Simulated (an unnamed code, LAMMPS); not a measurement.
# A ladder of settings on amorphous carbon (80 atoms), part 2 of 2

Aim: see how far forces, energy and pressure of amorphous carbon (80 atoms) move when the settings change, and what each change costs. A setting counts as converged where the r.m.s. difference of forces stays under 1 % of the r.m.s. force.

unnamed code; Kohn-Sham DFT, PBE, PAW (set soft_2), plane waves.

The cell: 80 C. The quench rate of 10 K/ps is orders of magnitude faster than experiment. The network of bonds at the start is that of the classical potential that made the cell.

So far. Step 12 (Another try, on a changed input): The fault in the input: an unknown element (crystal.atoms[0].symbol = "Xx"). The fix is to type the element's symbol rightly. Step 13 (Other settings): Forces differ from the reference by 0.099 meV/Å r.m.s., 0.0077 % of their size, well within a tolerance of 1 %.

### 15. What the reference run shows

With the settings judged, the reference run is read for its physics.

Neighbours are counted within 1.85 Å (C-C).

Length of the force by element and coordination:

```csv
element,coordination,atoms,mean length of the force (eV/Å),spread,least,most
C,all,80,2.04,0.895,0.253,4.14
C,3,62,2.18,0.865,0.452,4.14
C,4,18,1.55,0.823,0.253,3.34
```

The mean of these charges, 0.027 e, is only the charge that the projection spills.

Löwdin charges by element and coordination (they lack the spilled electrons, 0.027 e an atom on average):

```
element  coordination  atoms  mean charge (e)  spread    least    most
      C           all     80           0.0273  0.0282  -0.0475   0.101
      C             3     62           0.0221  0.0296  -0.0475   0.101
      C             4     18           0.0449  0.0105   0.0313  0.0653
```

Density of states as counts of states in windows of 1 eV (from the Fermi level), total and the larger projections:

```csv
from (eV),to (eV),total,C p,C s
-18,-17,12.5,4.3,8.1
-17,-16,11.4,4.3,7.0
-16,-15,13.7,5.6,8.1
-15,-14,12.1,5.7,6.3
-14,-13,13.3,7.3,5.9
-13,-12,12.6,7.8,4.8
-12,-11,15.3,10.4,4.8
-11,-10,14.5,10.8,3.6
-10,-9,19.0,15.9,3.0
-9,-8,22.1,19.4,2.5
-8,-7,25.0,22.8,2.1
-7,-6,26.7,25.0,1.6
-6,-5,26.4,25.1,1.3
-5,-4,16.9,16.1,0.8
-4,-3,12.0,11.3,0.6
-3,-2,15.3,14.4,0.9
-2,-1,14.1,13.2,0.8
-1,0,16.1,14.9,1.0
0,1,17.4,16.0,1.1
1,2,15.6,14.2,1.0
2,3,14.6,13.2,1.0
3,4,10.6,9.4,0.8
4,5,4.3,3.7,0.3
```

Between -21 and -18 eV lie 20 more states.

The levels nearest the highest filled one (over half full), pooled over k-points and spins:

```
level less the highest filled one (eV)  occupation
                               -0.0418        1.65
                               -0.0411        1.64
                               -0.0293        1.57
                               -0.0251        1.54
                               -1.0e-4        1.34
                                     0        1.34
                                0.0464       0.887
                                0.0516       0.836
                                0.0525       0.827
                                 0.074       0.629
                                 0.081        0.57
                                 0.101       0.425
```

Electrostatic potential energy in the ac plane at fractional y = 0.533, with atoms of C within 0.2 Å of it. With pseudopotentials it is smooth inside the atoms' cores, unlike the true potential.

Values in eV, 12 rows by 16 columns, each cell a mean:
```
  1   7   8   6   1  -4   5  10  10   9   9   1  -6 -43 -39  -2
  9   9   9  10  10   9   7   9  11  11  12  10   4 -20 -17   5
  9  -4 -14   3  10   5 -17 -11  -1   1   8   7   3   5  10  12
  4 -32 -53 -12  -4  -4 -26 -19 -11  -8 -11 -30  -7   8  12  10
-40 -14  -4  -6 -41 -22   6   9   9   7 -19 -44 -13  10   9 -17
-32  -4  10   6 -11  -7   9  13  13  11   5   2   8  12  10 -11
  2   7  11   2 -43 -46   1  13  13   9   1   3  11  13  12   7
 -8   1  10   8  -8  -9   9  13  12  -3 -43 -30   7  13  12   5
-52 -26   7  11  10  10  12  13  12   4 -22 -14   7  13  11 -10
 -6   1   9   9   9  10  10  10  11  12   7  -2   1  11  12   7
 10   9   9   7  -5 -12   0  -3   6  10   5 -16 -10   9  12  11
  6   9   8   3 -33 -52 -10   5   8   7  -3 -46 -37   0   5   7
```
Columns run along a (8.3 Å; values clipped at the 3rd and 97th percentile), rows up along c (8.3 Å). Atoms in or near the plane, at fractional coordinates: C at (0.13, 0.70), C at (0.03, 0.28), C at (0.73, 0.04), C at (0.01, 0.58), C at (0.70, 0.64), C at (0.66, 0.34), C at (0.32, 0.04), C at (0.86, 0.92), C at (0.30, 0.44).

Valence density in the ac plane at fractional y = 0.533, with atoms of C within 0.2 Å of it. It is the smooth field of the valence electrons, not physical close to the nuclei.

Ten even steps from '_' (0.1 e/Å³) to '@' (1.9 e/Å³), each cell a mean:
```
--::::..::--++++++::..__....::--==**@@@@%%##++
--::..........::::::..______......--**@@@@##==
........______..::::..____________..++%%##==::
__....::..____..::::::....________..--++==..__
__..--==::..__..--++==----::......::----..____
..--##%%++::..::++##@@%%**==--::--==--::..____
::++@@@@%%++--==**%%@@@@##**++**##**--..______
++%%@@@@%%######**++========**%%@@%%--..__..::
%%@@##++++##%%##++::......::==%%@@##::____::++
@@%%==::::==####--..______..::++##==..____--##
@@##--....--####--..________..----::______::**
**++::__..--%%@@++::________..::::..______..--
----..__..==%%@@##::______..::==--..________::
----..__..--##%%**::______::++##++::________::
++++::..__::====--..______--##@@##--______..--
%%%%==..____......________--##@@##--..____..==
@@@@++::__________________..==****--..____..++
****--..____________________..--==--::____..--
----....................____..::====::..____..
......__..::----::------..__..::++**--..______
__..____..--**##**++==--::....==%%@@==..______
........::==%%@@@@**--::::::--**@@@@**::..__..
::::....::++%%@@%%==::....::--**%%@@%%++----::
```
Columns run along a (8.3 Å), rows up along c (8.3 Å). Atoms in or near the plane, at fractional coordinates: C at (0.13, 0.70), C at (0.03, 0.28), C at (0.73, 0.04), C at (0.01, 0.58), C at (0.70, 0.64), C at (0.66, 0.34), C at (0.32, 0.04), C at (0.86, 0.92), C at (0.30, 0.44).

Löwdin charges run from -0.05 to +0.10 e, about a mean that is the spilled charge alone. Within 0.4 eV of the Fermi level the largest share is C p (94 % of the projected weight).

### 16. Distances and neighbours

These statistics describe the geometry on which the runs were made.

Density 2.78 g/cm³, 7.169 Å³ an atom.

Pair distribution function in bins of 0.1 Å:

```
r (Å)  total
 1.25   0.00
 1.35   0.08
 1.45   4.56
 1.55   3.27
 1.65   0.32
 1.75   0.00
 1.85   0.00
 1.95   0.00
 2.05   0.00
 2.15   0.25
 2.25   0.20
 2.35   0.67
 2.45   1.82
 2.55   2.68
 2.65   1.82
 2.75   1.04
 2.85   0.86
 2.95   0.95
 3.05   0.96
 3.15   1.07
 3.25   0.86
 3.35   0.94
 3.45   0.93
 3.55   0.86
 3.65   0.87
 3.75   1.15
 3.85   1.16
 3.95   1.24
 4.05   0.84
 4.15   0.94
```

Bonds by pair of elements; cutoffs follow the first minimum of g(r), held within bounds set by covalent radii, and pairs that aren't listed don't count as bonded:

```
pair A-B  cutoff (Å)  bonds  mean length (Å)  spread (Å)  shortest (Å)  B about A  A about B
     C-C        1.85    129             1.50       0.049          1.39       3.23       3.23
```

How many atoms have how many bonded neighbours:

```csv
element,mean,3,4
C,3.23,62,18
```

Bond angles (no mean is given where the spread exceeds 20°):

| angle | count | mean (°) | spread (°) |
| --- | --- | --- | --- |
| C-C-C | 294 | 115 | 7.5 |

Bond length by coordination (bonds to H left out):

```csv
element,coordination,atoms,mean bond length (Å)
C,3,62,1.49
C,4,18,1.52
```

Rings of the network by King's shortest-path rule, up to 12 atoms, one path for each pair of neighbours; H, halogens, alkali and alkaline-earth atoms are left out, and the last column divides by all other atoms, bonded or not:

```csv
ring size (atoms),rings,per network atom
6,14,0.175
7,18,0.225
8,13,0.162
9,18,0.225
10,5,0.062
11,2,0.025
```

Counting bonds as in the table, 78 % of C atoms have 3 bonded neighbours. The C-C-C angle averages 115° with a spread of 8°. Read as hybridisation, 22 % of the carbon is sp3 and 78 % sp2. Bonds at C atoms with 3 neighbours average 1.49 Å, against 1.52 Å at those with 4. Rings of 7 and 9 atoms are the most common (26 % each of those counted); sizes run from 6 to 11.

The surroundings of C77, picked at random, nearest first, numbered as they follow in the input and with coordinates relative to it.

| atom | x | y | z | distance (Å) | bonds | Löwdin charge (e) | Fx | Fy | Fz (eV/Å) |
| --- | --- | --- | --- | --- | --- | --- | --- | --- | --- |
| C77 | 0.00 | 0.00 | 0.00 | 0.00 | 4 | 0.05 | -3.02 | -0.95 | 1.05 |
| C3 | -0.03 | -1.26 | -0.80 | 1.49 | 3 | 0.04 | 0.69 | -1.68 | -0.75 |
| C6 | 0.33 | -0.26 | 1.49 | 1.55 | 3 | -0.05 | 0.96 | -1.75 | 1.37 |
| C8 | 1.12 | 0.84 | -0.67 | 1.55 | 4 | 0.05 | 1.07 | 0.65 | -2.36 |
| C33 | -1.37 | 0.72 | -0.26 | 1.57 | 3 | 0.06 | -0.05 | 1.14 | 0.10 |
| C57 | 1.46 | 1.76 | 0.47 | 2.33 | 3 | -0.01 | 0.18 | 2.40 | 0.44 |
| C38 | -0.30 | -1.14 | -2.20 | 2.50 | 3 | 0.02 | 1.02 | 1.20 | -0.65 |
| C68 | 0.54 | 1.75 | -1.77 | 2.54 | 3 | 0.08 | -1.37 | -1.09 | -0.07 |
| C46 | 0.51 | -2.48 | -0.30 | 2.55 | 3 | 0.05 | -1.10 | 2.89 | -1.13 |
| C36 | 0.96 | -1.62 | 1.81 | 2.61 | 3 | 0.04 | -0.53 | 2.60 | -0.98 |
| C39 | -1.80 | 0.83 | -1.73 | 2.63 | 4 | 0.06 | -1.10 | -1.56 | 1.34 |
| C53 | -1.96 | 1.63 | 0.76 | 2.66 | 3 | 0.05 | 0.91 | 2.32 | -2.01 |
| C43 | 2.24 | 0.15 | -1.45 | 2.68 | 3 | -0.04 | 1.44 | -0.27 | -1.04 |
| C19 | 0.27 | 0.89 | 2.54 | 2.70 | 3 | 0.05 | -3.08 | 0.67 | -0.13 |

The column of bonds counts only the pairs C-C within 1.85 Å; other neighbours, such as metal atoms beside each other in a compound, aren't counted, and periodic images can show an atom twice.

### 17. Outcome

* free energy per atom: -249.9900 eV/atom
* pressure: -3.476 GPa
* r.m.s. force component: 1.286 eV/Å
* wall time of the 10 DFT runs: 6.9 min

In words: Tightening the reference moves its forces by 0.056 % with a cutoff of 500 eV and 2.4 % with the k-mesh 3×3×3, so it isn't converged in k-sampling. Of the other numerical variants, scf.convergence.dr2_threshold = 1e-05 and scf.initial_density.chi_scale = 0.1 (0.0077 %), support functions high (0.058 %) and support functions medium (0.065 %) stay within 1 % of the reference; Γ point alone (16 %) lies over 1 %. Dispersion D4 (5.5 %) is in doubt, since the dispersion model switches parameters near this geometry. The change to own harder PAW set (820 eV) moves the forces by 1.6 meV/Å r.m.s. (0.13 %). Left aside here: dispersion D4 (71 meV/Å). At 80 atoms the fastest of the runs at a preset level, support functions medium, takes roughly 6.3 times the time of plane waves (whose run also made extra analyses, so the like-for-like ratio is larger), in 14 SCF cycles against 10. Differences between support functions and plane waves include what basis error the plane-wave run still has.

30 levels are partly filled, by over 2 % (on the run's k-points): at this level the cell shows no clear gap. Levels of broken or missing bonds inside a gap of the host would look the same. Counting bonds as in the table, 78 % of C atoms have 3 bonded neighbours. Read as hybridisation, 22 % of the carbon is sp3 and 78 % sp2.

Caveats: The force components of 1.3 eV/Å r.m.s. reflect the temperature of the frame as well as the gap between the generating potential and DFT. The stress is far from hydrostatic: its diagonal is 5.6, -6.3, -9.7 GPa, compression counted positive. The pressure of -3.5 GPa is that of one thermal frame, in which the classical model's bond lengths enter as well as the volume, without the kinetic term.

Wall times in the study that this comes from, which may hold more runs than are used here (C, 80 atoms), on shared hosts:

| program | run | level | k-mesh | cutoff | hardware | wall time |
| --- | --- | --- | --- | --- | --- | --- |
| unnamed code | SCF and DOS | PBE | 2×2×2 | 420 eV | 4 threads of AMD EPYC 9R45 (Zen 5) | 16 s |
| unnamed code | SCF and DOS | PBE+D4 | 2×2×2 | 420 eV | 4 threads of AMD EPYC 9R45 (Zen 5) | 16 s |
| unnamed code | SCF and DOS | PBE | 3×3×3 | 420 eV | 4 threads of AMD EPYC 9R45 (Zen 5) | 43 s |
| unnamed code | SCF and DOS | PBE | 2×2×2 | 500 eV | 4 threads of AMD EPYC 9R45 (Zen 5) | 18 s |
| unnamed code | SCF | PBE, high-accuracy support functions | 2×2×2 | 420 eV | 4 threads of AMD EPYC 9R45 (Zen 5) | 2.4 min |
| unnamed code | SCF and DOS (altered settings) | PBE | 1×1×1 | 420 eV | 4 threads of AMD EPYC 9R45 (Zen 5) | 2.1 s |
| unnamed code | SCF | PBE, medium-accuracy support functions | 2×2×2 | 420 eV | 4 threads of AMD EPYC 9R45 (Zen 5) | 98 s |
| unnamed code | SCF and DOS | PBE | 2×2×2 | 600 eV | 4 threads of AMD EPYC 9R45 (Zen 5) | 26 s |
| unnamed code | SCF and DOS | PBE | 2×2×2 | 820 eV | 4 threads of AMD EPYC 9R45 (Zen 5) | 38 s |
| unnamed code | SCF and DOS (altered settings) | PBE | 2×2×2 | 420 eV | 4 threads of AMD EPYC 9R45 (Zen 5) | 16 s |

[Logs are printed without paths, hosts, clocks, repeated set-up lines and the standing remarks that a program may print on its own settings, such as how far it seeks lower states.]

[Hosts, paths, dates, database ids (printed as entryN), source tags and the programs' standing remarks are cut or masked in the printed files.]
